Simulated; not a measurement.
Records of electronic-structure calculations.

```json
{"subject": "1T-SiS2 monolayer in a perpendicular field", "lattice_ang": [[3.2787, 0.0, -0.0], [-1.6394, 2.8395, -0.0], [0.0, 0.0, 20.6242]], "atoms": [["S", 0.6667, 0.3333, 0.4364], ["Si", 1.0, 0.0, 0.5], ["S", 0.3333, 0.6667, 0.5636]], "method": "plane-wave DFT, r2SCAN-D4, built-in PAW (and 1 further level or step)", "program": "unnamed code", "settings_of_one_run": "cutoff 500 eV, 18×18×1 k-mesh, smearing width 0.05 eV, 1 layers, stack 1T-SiS2 monolayer, PAW set soft 2", "cost": "9 runs, 3.9 min in all on 2 threads of Intel Xeon Platinum 8223CL at 3.00GHz (Skylake/Cascade Lake), shared host (the runs of this entry)", "notes": "The program’s warnings: xc potential rough in thin density. Semilocal functionals give gaps that are too small, and excitons are not included.", "results": {"gap_without_field": "1.79 eV", "ionisation_energy_upper_face": "6.76 eV", "electron_affinity_upper_face": "4.96 eV", "equivalent_conductor_thickness_atoms_held": "4.51 Å"}}
```

[Logs are printed without paths, hosts, clocks, repeated set-up lines and the standing remarks that a program may print on its own settings, such as how far it seeks lower states.]

[Hosts, paths, dates, database ids (printed as entryN), source tags and the programs' standing remarks are cut or masked in the printed files.]

[Maps of the electrostatic potential energy from the program leave out the sawtooth potential of an applied field or a dipole correction, so their vacuum need not be flat; planar profiles and work functions include it.]
